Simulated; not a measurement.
# Hf2CCl2 MXene monolayer in a perpendicular field, part 2 of 3

Aim: how the Hf2CCl2 MXene monolayer screens a field along its normal, and what the field does to its bands. A positive field points along +c.

Plane-wave DFT, PBE-D3(BJ), built-in PAW (the session's first sound run).

So far. Step 2 (Relaxation): The lattice constant a goes from 3.289 to 3.379 Å.

### 3. Atoms held, field 0

A sawtooth potential applies the field, turning back in the middle of the vacuum. With the dipole correction the typed value is the field outside the slab. The induced dipole is small, so the SCF threshold is tight.

The cell differs from the one that the last finished run ended in (c 43.233 → 23.918 Å).

input.yaml

```yaml
crystal:
  lattice:
    - [3.3785808906, 0.0, 0.0]
    - [-1.6892904453, 2.92593688, 0.0]
    - [0.0, 0.0, 23.9180085984]
  atoms:
    - { symbol: Cl, position: [0.3333333333, 0.6666666667, 0.3762855073] }
    - { symbol: Hf, position: [0.6666666667, 0.3333333333, 0.4510886464] }
    - { symbol: C, position: [0.0, 0.0, 0.5] }
    - { symbol: Hf, position: [0.3333333333, 0.6666666667, 0.5489113536] }
    - { symbol: Cl, position: [0.6666666667, 0.3333333333, 0.6237144927] }
kpoints:
  mp_grid: { grid: [18, 18, 1] }
  band_path:
    path: [[0, 0, 0], [0.5, 0, 0], [0.33333333, 0.33333333, 0], [0, 0, 0]]
    npoints: 16
hamiltonian:
  xc: pbe
  dispersion: d3bj
scf:
  occupations: { method: fermi_dirac, width: 0.05 }
  convergence: { dr2_threshold: 1.0e-10 }
efield:
  axis: 3
  dipole_correction: true
  ramp_position: 0.97
  ramp_width: 0.06
  amplitude: 0
output:
  dos: { projected: true, e_range: [-6, 5] }
  bader: true
  write_potential: true
  write_density: true
  volumetric_format: npy
  elf: true
```

Run with:

```
$ dft run input.yaml --threads 4 --pin off --max-ram 6144MiB --backend cpu --events-out ev --progress --plain --runs-dir out
```

Numbers of over 12 decimals in the logs are rounded to 6 here.

The log of the run:

```text
[...]
Crystal: 5 atoms, lattice volume = 236.442 Å³
Basis set: ecut = 420 eV, 4639 PW (Γ)
Bands: 42, of which v1, the nominal top of the filled ones, is band 35 counted from 1 (34 counted from 0)
Symmetry: 6 space group operations
k-points: 37 of 324 (time reversal used)
[...]
SCF iter   1: F=—  HF=-33861.181048 eV  |F-HF|=—  |Δ(HF+E_count)|=         —  Δρ=2.89e-3  dr2=6.12e-2  ethr=1.77e-3  p=0.000 e·Å  D=1.42e-13 V/Å  ΔV_dip=-0.00 eV  dr2_dipole=9.79e-8  V_vac-E_F(+/−)=4.28/4.28 eV  ⟨swp⟩=7.2  Hψ=6788  notcnv=0  defer=7
efield: sawtooth ramp at fractional position 0.9700 (set: `efield.ramp_position`, or a place that a band, a saddle search or an elastic batch's reference lends), width 0.0600; the density the first Hamiltonian is built on has a dipole p = 0.000 e·Å; the dipole correction subtracts the counter field D = 1.42e-13 V/Å, which shifts the + side's vacuum level by -0.00 eV against the − side's; the planar-averaged density in the ramp window peaks in size at 3.8e-6 e/Å³
[...]
SCF iter   2: F=—  HF=-33861.187840 eV  |F-HF|=—  |Δ(HF+E_count)|=   6.79e-3  Δρ=3.23e-3  dr2=4.39e-2  ethr=8.75e-5  p=0.000 e·Å  D=3.13e-5 V/Å  ΔV_dip=-0.00 eV  dr2_dipole=9.37e-8  V_vac-E_F(+/−)=3.64/3.64 eV  ⟨swp⟩=3.8  Hψ=3736  notcnv=0  defer=59
[...]
SCF iter  10: F=-33861.178025 eV  HF=-33861.178025 eV  |F-HF|=5.82e-11  |Δ(HF+E_count)|=  6.33e-10  Δρ=9.12e-8  dr2=1.45e-11  ethr=1.00e-12  p=-0.000 e·Å  D=-1.53e-8 V/Å  ΔV_dip=0.00 eV  dr2_dipole=1.39e-14  V_vac-E_F(+/−)=3.81/3.81 eV  ⟨swp⟩=11.8  Hψ=5186  notcnv=0
SCF 1 converged in 10 iterations: F = -33861.178025 eV  dr2 = 1.45e-11
[...]
NSCF: frozen V_eff on 49 k-points
efield: sawtooth ramp at fractional position 0.9700 (kept from the solve that this one continues, or follows in the run), width 0.0600; the density the first Hamiltonian is built on has a dipole p = -0.000 e·Å; the dipole correction subtracts the counter field D = -1.53e-8 V/Å, which shifts the + side's vacuum level by +0.00 eV against the − side's; the planar-averaged density in the ramp window peaks in size at 1.6e-7 e/Å³
[...]
SCF converged after 10 iterations
Free energy (F): -33861.178025 eV
[...]
Internal energy: -33861.165465 eV  (E = F + TS)
E sigma→0 (E₀):  -33861.171745 eV
Entropy (-TS):   -0.012560 eV (-2.512 meV/atom)
Fermi energy:    3.038926 eV
Dipole field:    D = 0.000000 V/Å  (p = 0.000000 e·Å, saw-weighted, corrected)
Work function:   Φ+ = 3.8147 eV   Φ− = 3.8147 eV
Levels:          The Fermi level and band energies are counted from a zero that moves with the ramp; work functions are not
[...]
--- Band table (eV; the first three rows and the last of 37) ---
  k-point 0: bands = [... 31 lower, -1.1268, 0.0004, 0.0004, 3.0432, 3.0432, 3.6399, 5.0347, 5.5283, ... 3 higher]
  k-point 1: bands = [... 31 lower, -1.0612, -0.1517, -0.0378, 2.9292, 3.1175, 3.6641, 5.1679, 5.4537, ... 3 higher]
  k-point 2: bands = [... 31 lower, -1.0008, -0.5011, -0.1298, 2.6251, 3.3294, 3.7423, 5.0833, 5.5651, ... 3 higher]
  k-point 36: bands = [... 31 lower, -1.4129, -1.4129, -0.3608, 3.5212, 3.9505, 3.9505, 5.8042, 6.5255, ... 3 higher]
--- Bader charges: 5 sites ---
  site symbol  charge [e]  shift [e]
     0     Cl     -0.7066     0.0002
     1     Hf      1.8107     0.0008
     2      C     -2.2082     0.0019
     3     Hf      1.8107     0.0008
     4     Cl     -0.7066     0.0002
  estimated error of the sums over rays = 7.8e-4 e
```

Run time: 27 s. Hardware: 4 threads of Intel Xeon Platinum 8259CL at 2.50GHz (Skylake/Cascade Lake), shared host; peak memory 0.86 GiB.

Reading the cycles: dr2 is the Hartree energy of the density residual (eV), the measure of convergence; HF is the Harris–Foulkes estimate of the energy, which meets the free energy F at convergence.

Numbers from this step:

| Property | Result |
| --- | --- |
| energy at zero smearing | -33861.1717 eV |
| work function, upper face | 3.815 eV |
| dipole along the normal | 1.70e-7 e·Å |

Running mean over a fixed 2.5 Å (it still follows the layers) of the planar mean; the ramp of the sawtooth is left out. Table of electron's electrostatic potential energy less the Fermi level by z:

| z (Å) | electron's electrostatic potential energy less the Fermi level (eV) |
| --- | --- |
| 3.0 | 3.81 |
| 3.5 | 3.81 |
| 4.0 | 3.81 |
| 4.5 | 3.81 |
| 5.0 | 3.81 |
| 5.5 | 3.81 |
| 6.0 | 3.80 |
| 6.5 | 3.73 |
| 7.0 | 3.37 |
| 7.5 | 1.81 |
| 8.0 | -0.647 |
| 8.5 | -2.64 |
| 9.0 | -4.66 |
| 9.5 | -7.44 |
| 10.0 | -9.11 |
| 10.5 | -9.29 |
| 11.0 | -9.87 |
| 11.5 | -10.6 |
| 12.0 | -10.7 |
| 12.5 | -10.5 |
| 13.0 | -9.72 |
| 13.5 | -9.27 |
| 14.0 | -8.97 |
| 14.5 | -7.01 |
| 15.0 | -4.26 |
| 15.5 | -2.36 |
| 16.0 | -0.254 |
| 16.5 | 2.16 |
| 17.0 | 3.48 |
| 17.5 | 3.75 |
| 18.0 | 3.80 |
| 18.5 | 3.81 |
| 19.0 | 3.81 |
| 19.5 | 3.81 |
| 20.0 | 3.81 |
| 20.5 | 3.81 |

The density of states has structure finer than the step of the table below, so its rows give means over 0.2 eV, whole bins alone (the curve runs from -6 to 1.99 eV). Peaks (eV: height): -5.86: 8.24, -5.23: 5.80, -4.90: 10.3, -4.57: 7.20, -4.02: 7.07, -3.93: 8.32, -3.49: 7.62.

The density of states by energy, zero at the Fermi level; means over each step:

| energy (eV) | density of states (states/eV a cell) |
| --- | --- |
| -5.8 | 4.04 |
| -5.6 | 2.34 |
| -5.4 | 2.92 |
| -5.2 | 4.37 |
| -5.0 | 5.58 |
| -4.8 | 3.52 |
| -4.6 | 4.95 |
| -4.4 | 3.00 |
| -4.2 | 2.73 |
| -4.0 | 4.61 |
| -3.8 | 4.04 |
| -3.6 | 4.83 |
| -3.4 | 5.75 |
| -3.2 | 1.49 |
| -3.0 | 0.159 |
| -2.8 | 0 |
| -2.6 | 0 |
| -2.4 | 0.195 |
| -2.2 | 0.633 |
| -2.0 | 0.691 |
| -1.8 | 0.779 |
| -1.6 | 0.846 |
| -1.4 | 0.928 |
| -1.2 | 1.06 |
| -1.0 | 1.36 |
| -0.8 | 1.12 |
| -0.6 | 0.835 |
| -0.4 | 0.566 |
| -0.2 | 0.468 |
| 0.0 | 1.14 |
| 0.2 | 2.04 |
| 0.4 | 1.20 |
| 0.6 | 1.38 |
| 0.8 | 1.65 |
| 1.0 | 1.27 |
| 1.2 | 1.12 |
| 1.4 | 1.04 |
| 1.6 | 1.03 |
| 1.8 | 1.10 |

Projected DOS per atom over height of the atomic layer and energy from the Fermi level. Layers: Cl Hf C Hf Cl from below.

Values in states/eV, 22 rows by 5 columns, each cell a mean:
```
0.07 0.54 0.06 0.54 0.07
0.05 0.41 0.04 0.41 0.05
0.06 0.49 0.05 0.49 0.06
0.07 0.64 0.06 0.64 0.07
0.06 0.63 0.04 0.63 0.06
0.04 0.48 0.03 0.48 0.04
0.02 0.23 0.03 0.23 0.02
0.05 0.41 0.07 0.41 0.05
0.07 0.50 0.09 0.50 0.07
0.04 0.37 0.06 0.37 0.04
0.03 0.32 0.05 0.32 0.03
0.02 0.26 0.02 0.26 0.02
0.00 0.02 0.00 0.02 0.00
0.02 0.01 0.03 0.01 0.02
0.27 0.48 1.50 0.48 0.27
0.18 0.86 2.47 0.86 0.18
0.56 0.80 1.89 0.80 0.56
0.63 0.40 1.06 0.40 0.63
1.35 0.40 0.68 0.40 1.35
1.98 0.35 0.18 0.35 1.98
1.17 0.17 0.08 0.17 1.17
1.91 0.31 0.10 0.31 1.91
```
Columns: height of the atomic layer (Å) from 9 to 14.9 (not evenly spaced); rows upwards: energy from the Fermi level (eV) from -5.96 to 1.96.

Electronic bands along the path, in eV, zero at the Fermi level:

| point | band 32 | band 33 | band 34 | band 35 | band 36 | band 37 | band 38 | band 39 |
| --- | --- | --- | --- | --- | --- | --- | --- | --- |
| Γ | -4.17 | -3.04 | -3.04 | 0.00 | 0.00 | 0.60 | 2.00 | 2.49 |
| halfway | -4.10 | -3.94 | -3.33 | -1.46 | 1.04 | 1.27 | 2.07 | 2.58 |
| M | -4.73 | -3.48 | -3.20 | -2.42 | 2.29 | 2.97 | 3.25 | 3.42 |
| halfway | -4.64 | -3.97 | -3.44 | -1.24 | 1.71 | 2.34 | 2.72 | 3.46 |
| K | -4.45 | -4.45 | -3.40 | 0.48 | 0.91 | 0.91 | 2.77 | 3.49 |
| halfway | -4.18 | -3.90 | -3.66 | -0.88 | -0.02 | 2.01 | 2.62 | 2.66 |
| Γ | -4.17 | -3.04 | -3.04 | 0.00 | 0.00 | 0.60 | 2.00 | 2.49 |

Electrostatic potential energy in the ca plane at fractional y = 0.333, with atoms of Hf and Cl within 0.2 Å of it. With pseudopotentials it is smooth inside the atoms' cores, unlike the true potential.

Ten even steps from '0' (-38 eV) to '9' (7 eV), each cell a mean:
```
99999999999999999999987533578888888656899999
99999999999999999999985100158998885101699999
99999999999999999999984001047999983000389999
99999999999999999999985100048999984000489999
99999999999999999999986311368888887424799999
99999999999999999999888766788877788888999999
99999999999999999998888888888766678999999999
99999999999999999998888888988765678999999999
99999999999999999998888877888876788899999999
```
Columns run along c (16.0 Å, from fractional 0.08 to 0.75 of the cell; values clipped at the 3rd and 97th percentile), rows up along a (3.4 Å). Atoms in or near the plane, at fractional coordinates: Hf at (0.45, 0.67), Cl at (0.62, 0.67).

Valence density in the ca plane at fractional y = 0.333, with atoms of Hf and Cl within 0.2 Å of it. It is the smooth field of the valence electrons, not physical close to the nuclei.

Ten steps, logarithmic in the rise over the least value, from '0' (0 e/Å³) to '9' (26 e/Å³), each cell a mean:
```
00000000000000011113443111111123321000000000
00000000000000000126886211101234442100000000
00000000000000000137997311001243243100000000
00000000000000000137997311001234343100000000
00000000000000001124664211111133332000000000
00000000000000111111222111111112210000000000
00000000000000122111111222222101000000000000
00000000000000122211111222222100000000000000
00000000000000111111111122221111110000000000
```
Columns run along c (16.0 Å, from fractional 0.14 to 0.81 of the cell), rows up along a (3.4 Å). Atoms in or near the plane, at fractional coordinates: Hf at (0.45, 0.67), Cl at (0.62, 0.67).

ELF in the ca plane at fractional y = 0.333, with atoms of Hf and Cl within 0.2 Å of it. It is the smooth field of the valence electrons, not physical close to the nuclei.

Ten even steps from '0' (0.00) to '9' (0.89), each cell a mean:
```
00000000000002355313542243211489998631000000
00000000000000011127996224312798899852000000
00000000000000000048998313323785499862000000
00000000000000000038998323323797699852000000
00000000000001233215774233211589999741000000
00000000000014566521222453211268886410000000
00000000000136888741135763221113321000000000
00000000000146888751246763232101100000000000
00000000000125788631123563211136654200000000
```
Columns run along c (16.0 Å, from fractional 0.14 to 0.81 of the cell), rows up along a (3.4 Å). Atoms in or near the plane, at fractional coordinates: Hf at (0.45, 0.67), Cl at (0.62, 0.67).

The work function of the upper face is 3.81 eV.

### 4. Single point, field 0.1 V/Å

input.yaml, as its differences from that of step 3:

```diff
@@ -27,6 +27,4 @@
   ramp_width: 0.06
-  amplitude: 0
+  amplitude: 0.1
 output:
-  dos: { projected: true, e_range: [-6, 5] }
-  bader: true
   write_potential: true
@@ -34,2 +32 @@
   volumetric_format: npy
-  elf: true
```

The log of the run:

```text
[...]
Crystal: 5 atoms, lattice volume = 236.442 Å³
Basis set: ecut = 420 eV, 4639 PW (Γ)
Bands: 42, of which v1, the nominal top of the filled ones, is band 35 counted from 1 (34 counted from 0)
Symmetry: 6 space group operations
k-points: 37 of 324 (time reversal used)
[...]
k-point 0: bands = [... 31 lower, -1.1268, 0.0003, 0.0003, 3.0429, 3.0429, 3.6395, 5.0338, 5.5280, ... 3 higher]
  k-point 1: bands = [... 31 lower, -1.0612, -0.1518, -0.0379, 2.9288, 3.1172, 3.6637, 5.1675, 5.4483, ... 3 higher]
  k-point 2: bands = [... 31 lower, -1.0008, -0.5013, -0.1299, 2.6248, 3.3291, 3.7418, 5.0817, 5.5648, ... 3 higher]
  k-point 36: bands = [... 31 lower, -1.4166, -1.4098, -0.3611, 3.5208, 3.9464, 3.9538, 5.8039, 6.5251, ... 3 higher]
[key lines of the parts left out:]
SCF converged after 16 iterations
Free energy (F): -33861.179979 eV
Fermi energy:    3.038587 eV
Dipole field:    D = 0.029907 V/Å  (p = 0.039079 e·Å, saw-weighted, corrected)
```

Elapsed: 19 s, on 4 threads; peak memory 0.82 GiB; 72 s of CPU time.

The dipole is 0.0391 e·Å.

### 5. Atoms held, field -0.1 V/Å

input.yaml, as its differences from that of step 4:

```diff
@@ -27,3 +27,3 @@
   ramp_width: 0.06
-  amplitude: 0.1
+  amplitude: -0.1
 output:
```

The log of the run:

```text
[...]
Crystal: 5 atoms, lattice volume = 236.442 Å³
Basis set: ecut = 420 eV, 4639 PW (Γ)
Bands: 42, of which v1, the nominal top of the filled ones, is band 35 counted from 1 (34 counted from 0)
Symmetry: 6 space group operations
k-points: 37 of 324 (time reversal used)
[...]
k-point 0: bands = [... 31 lower, -1.1268, 0.0003, 0.0003, 3.0429, 3.0429, 3.6395, 5.0338, 5.5280, ... 3 higher]
  k-point 1: bands = [... 31 lower, -1.0612, -0.1518, -0.0379, 2.9288, 3.1172, 3.6637, 5.1675, 5.4483, ... 3 higher]
  k-point 2: bands = [... 31 lower, -1.0008, -0.5013, -0.1299, 2.6248, 3.3291, 3.7418, 5.0817, 5.5648, ... 3 higher]
  k-point 36: bands = [... 31 lower, -1.4166, -1.4098, -0.3611, 3.5208, 3.9464, 3.9538, 5.8039, 6.5251, ... 3 higher]
[key lines of the parts left out:]
SCF converged after 16 iterations
Free energy (F): -33861.179979 eV
Fermi energy:    3.038587 eV
Dipole field:    D = -0.029907 V/Å  (p = -0.039078 e·Å, saw-weighted, corrected)
```

Run time: 19 s. Hardware: 4 threads; peak memory 0.81 GiB; 72 s of CPU time.

The dipole is -0.0391 e·Å.

### 6. Atoms held, field 0.5 V/Å

input.yaml, as its differences from that of step 5:

```diff
@@ -27,3 +27,3 @@
   ramp_width: 0.06
-  amplitude: -0.1
+  amplitude: 0.5
 output:
```

The log of the run:

```text
[...]
Crystal: 5 atoms, lattice volume = 236.442 Å³
Basis set: ecut = 420 eV, 4639 PW (Γ)
Bands: 42, of which v1, the nominal top of the filled ones, is band 35 counted from 1 (34 counted from 0)
Symmetry: 6 space group operations
k-points: 37 of 324 (time reversal used)
[...]
k-point 0: bands = [... 31 lower, -1.1281, -0.0022, -0.0022, 3.0349, 3.0349, 3.6283, 4.7330, 5.0311, ... 3 higher]
  k-point 1: bands = [... 31 lower, -1.0603, -0.1548, -0.0406, 2.9208, 3.1092, 3.6522, 4.7877, 5.1589, ... 3 higher]
  k-point 2: bands = [... 31 lower, -0.9995, -0.5059, -0.1332, 2.6167, 3.3211, 3.7291, 4.8949, 5.1571, ... 3 higher]
  k-point 36: bands = [... 31 lower, -1.4371, -1.4030, -0.3690, 3.5114, 3.9234, 3.9601, 5.7954, 6.5162, ... 3 higher]
[key lines of the parts left out:]
SCF converged after 17 iterations
Free energy (F): -33861.226893 eV
Fermi energy:    3.030171 eV
Dipole field:    D = 0.149661 V/Å  (p = 0.195557 e·Å, saw-weighted, corrected)
```

Run time: 24 s. Hardware: 4 threads; peak memory 0.82 GiB; 91 s of CPU time.

The dipole is 0.196 e·Å.

### 7. Atoms held, field -0.3 V/Å

input.yaml, as its differences from that of step 6:

```diff
@@ -27,4 +27,6 @@
   ramp_width: 0.06
-  amplitude: 0.5
+  amplitude: -0.3
 output:
+  dos: { projected: true, e_range: [-6, 5] }
+  bader: true
   write_potential: true
@@ -32 +34,2 @@
   volumetric_format: npy
+  elf: true
```

The log of the run:

```text
[...]
Crystal: 5 atoms, lattice volume = 236.442 Å³
Basis set: ecut = 420 eV, 4639 PW (Γ)
Bands: 42, of which v1, the nominal top of the filled ones, is band 35 counted from 1 (34 counted from 0)
Symmetry: 6 space group operations
k-points: 37 of 324 (time reversal used)
[...]
k-point 36: bands = [... 31 lower, -1.4256, -1.4052, -0.3637, 3.5177, 3.9364, 3.9584, 5.8011, 6.5221, ... 3 higher]
--- Bader charges: 5 sites ---
  site symbol  charge [e]  shift [e]
     0     Cl     -0.6970     0.0002
     1     Hf      1.8176     0.0008
     2      C     -2.2080     0.0019
     3     Hf      1.8036     0.0008
     4     Cl     -0.7163     0.0002
  estimated error of the sums over rays = 8.3e-4 e
[key lines of the parts left out:]
SCF converged after 16 iterations
Free energy (F): -33861.195613 eV
Fermi energy:    3.035825 eV
Dipole field:    D = -0.089747 V/Å  (p = -0.117268 e·Å, saw-weighted, corrected)
```

It took 34 s on 4 threads; peak memory 0.83 GiB; 2.2 min of CPU time.

The dipole is -0.117 e·Å.

### 8. Response, atoms held

This step: plane-wave DFT, PBE-D3(BJ), built-in PAW; response to a field along the normal, atoms held.

The dipoles give the slope, and the difference of two potentials shows where the field is screened.

Numbers from this step:

- equivalent conductor thickness p/(ε₀AE): 7.153 Å
- distance between the outer atoms: 5.918 Å

Table of dipole of the cell by applied field:

| applied field (V/Å) | dipole of the cell (e·Å) |
| --- | --- |
| -0.300 | -0.117 |
| -0.100 | -0.0391 |
| 0.000 | 0 |
| 0.100 | 0.0391 |
| 0.500 | 0.196 |

Local field over the applied field, running mean. From the potentials at -0.1 and 0.1 V/Å; running mean over 2.5 Å. Table of local field over applied field by z:

| z (Å) | local field over applied field |
| --- | --- |
| 4.04 | 1.000 |
| 4.48 | 1.000 |
| 4.93 | 0.999 |
| 5.38 | 0.996 |
| 5.68 | 0.992 |
| 6.13 | 0.978 |
| 6.58 | 0.941 |
| 7.03 | 0.862 |
| 7.47 | 0.736 |
| 7.92 | 0.584 |
| 8.37 | 0.431 |
| 8.82 | 0.302 |
| 9.12 | 0.236 |
| 9.57 | 0.166 |
| 10.02 | 0.125 |
| 10.46 | 0.102 |
| 10.91 | 0.0841 |
| 11.36 | 0.0546 |
| 11.81 | 0.0263 |
| 12.11 | 0.0263 |
| 12.56 | 0.0546 |
| 13.01 | 0.0841 |
| 13.45 | 0.102 |
| 13.90 | 0.125 |
| 14.35 | 0.166 |
| 14.80 | 0.236 |
| 15.10 | 0.302 |
| 15.55 | 0.431 |
| 16.00 | 0.584 |
| 16.44 | 0.736 |
| 16.89 | 0.862 |
| 17.34 | 0.941 |
| 17.79 | 0.978 |
| 18.24 | 0.992 |
| 18.54 | 0.996 |
| 18.98 | 0.999 |
| 19.43 | 1.000 |
| 19.88 | 1.000 |

The induced electron density oscillates, so the rows of the table below give means over windows of 1 Å about each position, cut where the curve ends. Its maxima inside the range that stand out by 2 % of the span (Å: e/Å³ per V/Å): 8.2: 0.00373, 10.8: 0.00163, 14.1: 0.00118. Its minima: 9.9: -0.00118, 13.2: -0.00163, 15.7: -0.00373.

Electrons, planar mean, per unit field. Table of induced electron density by z; means over each step:

| z (Å) | induced electron density (e/Å³ per V/Å) |
| --- | --- |
| 5 | 7.7e-6 |
| 6 | 8.8e-5 |
| 7 | 8.0e-4 |
| 8 | 0.00307 |
| 9 | 1.0e-3 |
| 10 | -3.6e-4 |
| 11 | 9.1e-4 |
| 12 | -1.0e-5 |
| 13 | -9.8e-4 |
| 14 | 4.9e-4 |
| 15 | -0.00128 |
| 16 | -0.00296 |
| 17 | -6.8e-4 |
| 18 | -7.1e-5 |
| 19 | -6.3e-6 |

By hand: between -0.1 and 0.1 V/Å the dipole changes by 0.07816 e·Å, a slope of 0.3908 e·Å²/V. A perfect conductor of thickness t has p = ε₀AEt, so t = 180.95 × 0.3908 / 9.886 = 7.15 Å (e/ε₀ = 180.95 V·Å, A in Å²).

The induced dipole is that of a conductor 7.15 Å thick.

(Continued in part 3 of 3.)

[Logs are printed without paths, hosts, clocks, repeated set-up lines and the standing remarks that a program may print on its own settings, such as how far it seeks lower states.]

[Hosts, paths, dates, database ids (printed as entryN), source tags and the programs' standing remarks are cut or masked in the printed files.]

[Maps of the electrostatic potential energy from the program leave out the sawtooth potential of an applied field or a dipole correction, so their vacuum need not be flat; planar profiles and work functions include it.]

[The density of states shown here was stored with 400 of the rows of the run's finer table, so its peaks can read low, often by over a quarter, or be missed, and its means over a window can be off by a tenth or more.]
